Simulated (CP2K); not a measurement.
# NEXAFS of 2-hydroxypyridine from linear-response TDDFT

Aim: the absorption lines of gas-phase 2-hydroxypyridine (N K edge), atom by atom, and how they depend on functional, basis and the core-level correction.

Main program and level: CP2K 2026.2; linear-response TDDFT with core-valence separation, all-electron GAPW.

## Step 1: The structure

Bond lengths: O1–C2 1.355 Å, C2–C3 1.379 Å, C3–C4 1.390 Å, C4–C5 1.392 Å, C5–C6 1.388 Å, C2–N7 1.342 Å, C6–N7 1.351 Å, O1–H8 0.974 Å, C3–H9 1.083 Å, C4–H10 1.086 Å, C5–H11 1.084 Å, C6–H12 1.086 Å. Angles: O1–C2–C3 120.5°, O1–C2–N7 113.9°, C3–C2–N7 125.6°, C2–O1–H8 99.5°, C2–C3–C4 117.4°, C2–C3–H9 120.8°, C4–C3–H9 121.7°, C3–C4–C5 119.2°, C3–C4–H10 120.3°, C5–C4–H10 120.5°, C4–C5–C6 118.3°, C4–C5–H11 121.0°, C6–C5–H11 120.6°, C5–C6–N7 123.9°.

## Step 2: Relaxing the start structure

The start structure is a rough guess, built from the bonding pattern.

Input file run.inp:

```
&GLOBAL
  PROJECT mol
  RUN_TYPE GEO_OPT
  PRINT_LEVEL LOW
  PREFERRED_DIAG_LIBRARY SCALAPACK
&END GLOBAL
&MOTION
  &GEO_OPT
    OPTIMIZER BFGS
    MAX_ITER 60
    MAX_FORCE 6.0E-4
    MAX_DR 6.0E-3
    RMS_DR 3.0E-3
  &END GEO_OPT
&END MOTION
&FORCE_EVAL
  &DFT
    BASIS_SET_FILE_NAME BASIS_MOLOPT_UZH
    POTENTIAL_FILE_NAME POTENTIAL_UZH
    CHARGE 0
    &MGRID
      CUTOFF 320
      REL_CUTOFF 40
    &END MGRID
    &SCF
      EPS_SCF 1.0E-6
      MAX_SCF 60
    &END SCF
    &XC
      &XC_FUNCTIONAL PBE
      &END XC_FUNCTIONAL
    &END XC
  &END DFT
  &SUBSYS
    &CELL
      ABC 13 13 13
      PERIODIC XYZ
    &END CELL
    &TOPOLOGY
      &CENTER_COORDINATES
      &END CENTER_COORDINATES
    &END TOPOLOGY
    &COORD
      O     2.506500    0.193800   -0.236400
      C     1.163000    0.074200   -0.103500
      C     0.329200    1.113700   -0.458000
      C    -1.037900    0.921700   -0.295200
      C    -1.498600   -0.291300    0.210100
      C    -0.565700   -1.267000    0.533300
      N     0.768600   -1.111500    0.386900
      H     2.778300   -0.682800    0.090200
      H     0.732100    2.040400   -0.847300
      H    -1.737300    1.709500   -0.559600
      H    -2.558700   -0.472500    0.349000
      H    -0.879600   -2.228300    0.930500
    &END COORD
    &KIND O
      BASIS_SET TZV2P-MOLOPT-PBE-GTH-q6
      POTENTIAL GTH-PBE-q6
    &END KIND
    &KIND C
      BASIS_SET TZV2P-MOLOPT-PBE-GTH-q4
      POTENTIAL GTH-PBE-q4
    &END KIND
    &KIND N
      BASIS_SET TZV2P-MOLOPT-PBE-GTH-q5
      POTENTIAL GTH-PBE-q5
    &END KIND
    &KIND H
      BASIS_SET TZV2P-MOLOPT-PBE-GTH-q1
      POTENTIAL GTH-PBE-q1
    &END KIND
  &END SUBSYS
&END FORCE_EVAL
```

Started as:

```bash
$ OMP_NUM_THREADS=2 cp2k.psmp -i run.inp -o run.out
```

Numbers of over 12 decimals in the logs are rounded to 6 here.

Log:

```text
 [... set-up and first SCF ...]
    18 DIIS/Diag.  0.34E-06    1.5     0.00000060       -57.3780034063 -3.61E-12
  *** SCF run converged in    18 steps ***
  Electronic density on regular grids:        -35.9999999956        0.0000000044
  Core density on regular grids:               35.9999999977       -0.0000000023
  Total charge density on r-space grids:        0.0000000021
  Total charge density g-space grids:           0.0000000021
  Overlap energy of the core charge distribution:               2.70288e-06
[...]
Total charge density on r-space grids:        0.0000000568
  Total charge density g-space grids:           0.0000000568
  Overlap energy of the core charge distribution:               2.31968e-06
  Self energy of the core charge distribution:               -140.079278
  Core Hamiltonian energy:                                     42.462097
  Hartree energy:                                              56.734000
  Exchange-correlation energy:                                -16.497209
  Total energy:                                               -57.380389
 ENERGY| Total FORCE_EVAL ( QS ) energy [hartree]            -57.380389
```

The job ended after 4.1 min (2 threads of Arm Neoverse V1, shared host; peak memory 1.2 GiB).

The optimisation converged. Bond lengths (Å): O1–C2 1.367, C2–C3 1.404, C2–N7 1.335, C3–C4 1.391, C4–C5 1.402, C5–C6 1.393, C6–N7 1.347, O–H 0.979, C–H 1.088 to 1.092.

## Step 3: N K edge, PBEh(45%), aug-cc-pVDZ

One atom of each bonding pattern is excited: N7 (bonded to 2 C).

Input file run.inp:

```
&GLOBAL
  PROJECT mol
  RUN_TYPE ENERGY
  PRINT_LEVEL LOW
  PREFERRED_DIAG_LIBRARY SCALAPACK
&END GLOBAL
&FORCE_EVAL
  &DFT
    BASIS_SET_FILE_NAME EMSL_BASIS_SETS
    POTENTIAL_FILE_NAME POTENTIAL
    AUTO_BASIS RI_XAS MEDIUM
    CHARGE 0
    &MGRID
      CUTOFF 300
      REL_CUTOFF 50
      NGRIDS 5
    &END MGRID
    &QS
      METHOD GAPW
    &END QS
    &POISSON
      PERIODIC NONE
      PSOLVER WAVELET
    &END POISSON
    &SCF
      SCF_GUESS ATOMIC
      EPS_SCF 1.0E-07
      MAX_SCF 60
    &END SCF
    &XC
      &XC_FUNCTIONAL
        &HYB_GGA_XC_PBEH
          _BETA 0.45
        &END HYB_GGA_XC_PBEH
      &END XC_FUNCTIONAL
      &HF
        FRACTION 0.45
        &MEMORY
          MAX_MEMORY 4800
        &END MEMORY
      &END HF
    &END XC
    &XAS_TDP
      &DONOR_STATES
        DEFINE_EXCITED BY_INDEX
        ATOM_LIST 7
        STATE_TYPES 1s
        N_SEARCH 7
        LOCALIZE
      &END DONOR_STATES
      TAMM_DANCOFF T
      N_EXCITED 30
      GRID N 150 200
      &KERNEL
        RI_REGION 3
        &XC_FUNCTIONAL
          &HYB_GGA_XC_PBEH
            _BETA 0.45
          &END HYB_GGA_XC_PBEH
        &END XC_FUNCTIONAL
        &EXACT_EXCHANGE
          FRACTION 0.45
        &END EXACT_EXCHANGE
      &END KERNEL
    &END XAS_TDP
    &LOCALIZE
    &END LOCALIZE
  &END DFT
  &SUBSYS
    &CELL
      ABC 14 14 14
      PERIODIC NONE
    &END CELL
    &TOPOLOGY
      &CENTER_COORDINATES
      &END CENTER_COORDINATES
    &END TOPOLOGY
    &COORD
      O     2.522094    0.175098   -0.233748
      C     1.169427    0.039584   -0.089261
      C     0.336659    1.106109   -0.462558
      C    -1.034295    0.930197   -0.308024
      C    -1.526046   -0.277669    0.206525
      C    -0.605132   -1.265962    0.547894
      N     0.726510   -1.118971    0.404081
      H     2.893212   -0.673365    0.083803
      H     0.766212    2.025281   -0.855320
      H    -1.719746    1.730832   -0.586563
      H    -2.593387   -0.446725    0.338205
      H    -0.935508   -2.224409    0.954967
    &END COORD
    &KIND O
      BASIS_SET aug-cc-pVDZ
      POTENTIAL ALL
    &END KIND
    &KIND C
      BASIS_SET aug-cc-pVDZ
      POTENTIAL ALL
    &END KIND
    &KIND N
      BASIS_SET aug-cc-pVDZ
      POTENTIAL ALL
    &END KIND
    &KIND H
      BASIS_SET aug-cc-pVDZ
      POTENTIAL ALL
    &END KIND
  &END SUBSYS
&END FORCE_EVAL
```

Log:

```text
[banner, memory and clock lines left out]
 [... set-up lines ...]
 [... banner ...]
 TOTAL NUMBERS AND MAXIMUM NUMBERS
  Total number of            - Atomic kinds:                                   4
                             - Atoms:                                         12
                             - Shell sets:                                    81
                             - Shells:                                        88
                             - Primitive Cartesian functions:                154
                             - Cartesian basis functions:                    220
                             - Spherical basis functions:                    206
  Maximum angular momentum of the orbital basis functions:                     2
 SCF PARAMETERS         Density guess:                                    ATOMIC
                        max_scf:                                              60
                        max_scf_history:                                       0
                        max_diis:                                              4
                        eps_scf:                                        1.00E-07
                        eps_scf_history:                                0.00E+00
                        eps_diis:                                       1.00E-01
                        eps_eigval:                                     1.00E-05
                        level_shift [a.u.]:                             0.000000
                        Mixing method:                           DIRECT_P_MIXING
                        No outer SCF
 Extrapolation method: initial_guess
 Number of electrons:                                                         50
 Number of occupied orbitals:                                                 25
 Number of molecular orbitals:                                                25
 Number of orbital functions:                                                206
 Number of independent orbital functions:                                    206
 SCF WAVEFUNCTION OPTIMIZATION
  Step     Update method      Time    Convergence         Total energy    Change
     1 P_Mix/Diag. 0.40E+00   22.0     2.27213162      -325.3479917537 -3.25E+02
     2 P_Mix/Diag. 0.40E+00    4.2     1.32977668      -324.2438782835  1.10E+00
     3 P_Mix/Diag. 0.40E+00    4.2     0.80877593      -323.7371919637  5.07E-01
     4 P_Mix/Diag. 0.40E+00    4.2     0.49152596      -323.4929290046  2.44E-01
     5 P_Mix/Diag. 0.40E+00    4.2     0.29769051      -323.3685938293  1.24E-01
     6 P_Mix/Diag. 0.40E+00    4.2     0.17943893      -323.3022399187  6.64E-02
     7 P_Mix/Diag. 0.40E+00    4.2     0.10758195      -323.2654968683  3.67E-02
     8 P_Mix/Diag. 0.40E+00    4.2     0.06412576      -323.2445985276  2.09E-02
     9 DIIS/Diag.  0.12E-02    4.2     0.04486483      -323.2324910000  1.21E-02
    10 DIIS/Diag.  0.90E-04    4.2     0.00007011      -323.2149927434  1.75E-02
    11 DIIS/Diag.  0.55E-04    4.3     0.00024826      -323.2149927633 -1.99E-08
    12 DIIS/Diag.  0.38E-04    4.2     0.00010356      -323.2149927753 -1.19E-08
    13 DIIS/Diag.  0.37E-05    4.2     0.00000721      -323.2149927790 -3.69E-09
    14 DIIS/Diag.  0.16E-05    4.2     0.00000431      -323.2149927790 -4.58E-11
    15 DIIS/Diag.  0.19E-05    4.1     0.00000077      -323.2149927790 -6.99E-12
    16 DIIS/Diag.  0.85E-06    4.1     0.00000069      -323.2149927790 -2.05E-12
    17 DIIS/Diag.  0.19E-06    4.1     0.00000024      -323.2149927790 -6.82E-13
    18 DIIS/Diag.  0.17E-06    4.2     0.00000007      -323.2149927790  1.14E-13
  *** SCF run converged in    18 steps ***
  Electronic density on regular grids:        -36.9601664255       13.0398335745
  Core density on regular grids:               50.0000000000       -0.0000000000
  Hard and soft densities (Lebedev):         -262.5653149158     -249.5254807722
  Total Rho_soft + Rho1_hard - Rho1_soft      -50.0000005691
  Total charge density (r-space):              -0.0000005691
  Total Rho_soft + Rho0_soft (g-space):        -0.0000006463
  Overlap energy of the core charge distribution:               9.08235e-06
  Self energy of the core charge distribution:               -273.325800
  Core Hamiltonian energy:                                    -48.230876
  Hartree energy:                                              99.935590
  Exchange-correlation energy:                                -10.106196
  Hartree-Fock Exchange energy:                               -19.122424
  GAPW| Exc from hard and soft atomic rho1:                   -14.886169
  GAPW| local Eh = 1 center integrals:                        -57.479128
  Total energy:                                              -323.214993
  !===========================================================================!
  !                              XAS TDP                                      !
  !    Starting TDDFPT driven X-rays absorption spectroscopy calculations     !
  !===========================================================================!
  # Create and initialize the XAS_TDP environment
 LOCALIZE| The spread relative to a set of orbitals is computed
 LOCALIZE| Orbitals to be localized: Those with index between          1 and        7
 LOCALIZE| Spread defined by the Berry phase operator
 LOCALIZE| Optimal unitary transformation generated by Jacobi algorithm
  XAS_TDP| Reference calculation: Restricted Closed-Shell Kohn-Sham
  XAS_TDP| Tamm-Dancoff Approximation (TDA): On
  XAS_TDP| Transition Dipole Representation: VELOCITY
  XAS_TDP| EPS_PGF_XAS: 1.0E-05 (= EPS_PGF_ORB)
  XAS_TDP| EPS_FILTER: 1.0E-10
  XAS_TDP| Radial Grid(s) Info: Kind,  na,  nr
                                   N, 150, 200
  XAS_TDP| RI Region's Radius:  3.00 Ang
  XAS_TDP| XC Kernel Functional(s) used for the kernel:
 [... set-up lines ...]
  XAS_TDP| Exact Exchange Kernel: Yes
  EXACT_EXCHANGE| Scale: 0.450
  EXACT_EXCHANGE| Potential : Coulomb
  EXACT_EXCHANGE| EPS_SCREENING: 1.0E-08
  XAS_TDP| Overlap matrix occupation:  1.00
  # Localizing core orbitals for better identification
    Spread Functional     sum_in -w_i ln(|z_in|^2)    sum_in w_i(1-|z_in|^2)
                          sum_in w_i(1-|z_in|^2)/n
    Initial Spread (Berry) :                 0.6301144847        0.6295591402
                                             0.0899370200
    Localization by iterative Jacobi rotation
    Localization  for spin   1 converged in      2 iterations
    Spread Functional     sum_in -w_i ln(|z_in|^2)    sum_in w_i(1-|z_in|^2)
                          sum_in w_i(1-|z_in|^2)/n
    Total Spread (Berry) :                   0.6165864377        0.6160571173
                                             0.0880081596
  # Diagonalize localized MOs wrt the KS matrix in the subspace of each excited
    atom for better donor state identification.
  # Assign the relevant subset of the    7  lowest energy MOs to excited atoms
                    Associated    Associated        Distance to   MO spread (Ang^2)
  Spin  MO index    atom index     atom kind    MO center (Ang)   -w_i ln(|z_ij|^2)
     1         2             7             N          1.732E-04           1.985E-02
  # Integrating the xc kernel on the atomic grids ...
      Excited atom, natoms in RI_REGION:
                 7                    9
  # Computing the RI 3-center Coulomb integrals ...
  # Computing the RI 3-center Exchange integrals for batch    1(/   1) of 1 atoms of kind: N
  # Start of calculations for donor state of type 1s for atom   7 of kind N
    The following localized MO(s) have been associated with the donor state(s)
    based on the overlap with the components of a minimal STO basis:
                                             Spin   MO index     overlap(sum)
                                                1          2          0.99262
    The next best overlap for spin 1 is 0.00000 for MO with index    1
    Mulliken population analysis retricted to the associated MO(s) yields:
                                                  Spin  MO index     charge
                                                     1         2      0.992
    Calculations done:
    First singlet XAS excitation energy (eV):                395.234408
  !===========================================================================!
  !     End of TDDFPT driven X-rays absorption spectroscopy calculations      !
  !===========================================================================!
 ENERGY| Total FORCE_EVAL ( QS ) energy [hartree]           -323.214993
```

The job ended after 1.7 min (2 threads; peak memory 2.5 GiB; 2.9 min of CPU time).

206 basis functions. The leading line of an atom is its first one with 35 % of the strongest within 2.5 eV of its lowest line over the strength cut. The first lines with a strength over 0.0015, states within 0.01 eV together:

| atom | energy (eV) | states | strength, one atom |
| --- | --- | --- | --- |
| N7 (bonded to 2 C) | 395.23 | 1 | 0.0458 |
|  | 399.02 | 1 | 0.0020 |
|  | 399.59 | 1 | 0.0017 |
|  | 401.48 | 1 | 0.0055 |
|  | 401.71 | 1 | 0.0029 |
|  | 401.97 | 1 | 0.0042 |
|  | 402.16 | 1 | 0.0019 |

On this uncorrected scale the thresholds (GW2X ionisation energy less its shift, from the run below) lie at N7 400.7 eV; lines above them are discretised continuum.

Broadened with Gaussians of full width 0.5 eV, alike atoms added (oscillator strength per eV; rows of zeros left out):

| E (eV) | sum |
| --- | --- |
| 394.75 | 0.007 |
| 395.00 | 0.047 |
| 395.25 | 0.085 |
| 395.50 | 0.039 |
| 395.75 | 0.005 |
| 397.50 | 0.001 |
| 397.75 | 0.001 |
| 398.75 | 0.002 |
| 399.00 | 0.004 |
| 399.25 | 0.003 |
| 399.50 | 0.003 |
| 399.75 | 0.004 |
| 400.00 | 0.002 |
| 400.25 | 0.003 |
| 400.50 | 0.004 |
| 400.75 | 0.003 |
| 401.00 | 0.002 |
| 401.25 | 0.007 |
| 401.50 | 0.016 |
| 401.75 | 0.018 |
| 402.00 | 0.019 |
| 402.25 | 0.018 |
| 402.50 | 0.013 |
| 402.75 | 0.008 |
| 403.00 | 0.008 |
| 403.25 | 0.007 |
| 403.50 | 0.015 |
| 403.75 | 0.037 |
| 404.00 | 0.041 |
| 404.25 | 0.027 |
| 404.50 | 0.019 |
| 404.75 | 0.006 |

## Step 4: GW2X correction, N K edge

Changed: GW2X switched on. The orbitals of the earlier run with this functional and basis are copied in, so most of the SCF is skipped.

run.inp: that of step 3 with these lines changed.

```diff
@@ -25,3 +25,3 @@
     &SCF
-      SCF_GUESS ATOMIC
+      SCF_GUESS RESTART
       EPS_SCF 1.0E-07
@@ -64,2 +64,4 @@
       &END KERNEL
+      &GW2X
+      &END GW2X
     &END XAS_TDP
```

Log:

```text
 [... SCF ...]
 Total energy:                                              -323.214993
 [...]
  # Start of calculations for donor state of type 1s for atom   7 of kind N
    The following localized MO(s) have been associated with the donor state(s)
    based on the overlap with the components of a minimal STO basis:
                                             Spin   MO index     overlap(sum)
                                                1          2          0.99262
    The next best overlap for spin 1 is 0.00000 for MO with index    1
    Mulliken population analysis retricted to the associated MO(s) yields:
                                                  Spin  MO index     charge
                                                     1         2      0.992
    - GW2X correction for donor MO with spin  1 and MO index    2:
                             iteration                convergence (eV)
                                     1                       13.942486
                                     2                        4.045901
                                     3                        0.112220
                                     4                        0.000070
      Final GW2X shift for this donor MO (eV):   4.684889
    Calculations done:
    First singlet XAS excitation energy (eV):                399.919302
    Ionization potentials for XPS (GW2X):                    405.343517
  !===========================================================================!
  !     End of TDDFPT driven X-rays absorption spectroscopy calculations      !
  !===========================================================================!
 ENERGY| Total FORCE_EVAL ( QS ) energy [hartree]           -321.594480
```

Wall time 33 s (2 threads); peak memory 2.5 GiB; 57 s of CPU time.

The closing ENERGY line (-321.594 Ha) differs from the SCF total energy (-323.215 Ha); it is printed after the GW2X step and isn't used here.

Against PBEh(45%) in aug-cc-pVDZ, the leading line moves by +4.69 eV, to 399.92 eV.

| atom | GW2X shift (eV) | core ionisation energy (eV) | leading line (eV) | term value (eV) |
| --- | --- | --- | --- | --- |
| N7 | 4.68 | 405.34 | 399.92 | 5.42 |

## Step 5: Another functional, N K edge

Changed: functional from PBEh(45%) to BHandHLYP.

run.inp: that of step 3 with these lines changed.

```diff
@@ -31,8 +31,7 @@
       &XC_FUNCTIONAL
-        &HYB_GGA_XC_PBEH
-          _BETA 0.45
-        &END HYB_GGA_XC_PBEH
+        &HYB_GGA_XC_BHANDHLYP
+        &END HYB_GGA_XC_BHANDHLYP
       &END XC_FUNCTIONAL
       &HF
-        FRACTION 0.45
+        FRACTION 0.5
         &MEMORY
@@ -56,8 +55,7 @@
         &XC_FUNCTIONAL
-          &HYB_GGA_XC_PBEH
-            _BETA 0.45
-          &END HYB_GGA_XC_PBEH
+          &HYB_GGA_XC_BHANDHLYP
+          &END HYB_GGA_XC_BHANDHLYP
         &END XC_FUNCTIONAL
         &EXACT_EXCHANGE
-          FRACTION 0.45
+          FRACTION 0.5
         &END EXACT_EXCHANGE
```

Log:

```text
 [... SCF ...]
 Total energy:                                              -323.373637
 [...]
  # Start of calculations for donor state of type 1s for atom   7 of kind N
    The following localized MO(s) have been associated with the donor state(s)
    based on the overlap with the components of a minimal STO basis:
                                             Spin   MO index     overlap(sum)
                                                1          2          0.99260
    The next best overlap for spin 1 is 0.00000 for MO with index    1
    Mulliken population analysis retricted to the associated MO(s) yields:
                                                  Spin  MO index     charge
                                                     1         2      0.992
    Calculations done:
    First singlet XAS excitation energy (eV):                397.470772
  !===========================================================================!
  !     End of TDDFPT driven X-rays absorption spectroscopy calculations      !
  !===========================================================================!
 ENERGY| Total FORCE_EVAL ( QS ) energy [hartree]           -323.373637
```

Elapsed: 1.7 min, on 2 threads; peak memory 2.5 GiB; 3 min of CPU time.

Against PBEh(45%) in aug-cc-pVDZ, the leading line moves by +2.24 eV, to 397.47 eV; the strength of N7's goes from 0.0458 to 0.0491. The next line of N7 over the strength cut lies 3.84 eV higher, against 3.79.

[end of part 1 of 2]

[Banner, clock and machine lines of the logs are left out without a mark of their own.]

[Logs are printed without paths, hosts, clocks, repeated set-up lines and the standing remarks that a program may print on its own settings, such as how far it seeks lower states.]

[Hosts, paths, dates, database ids (printed as entryN), source tags and the programs' standing remarks are cut or masked in the printed files.]
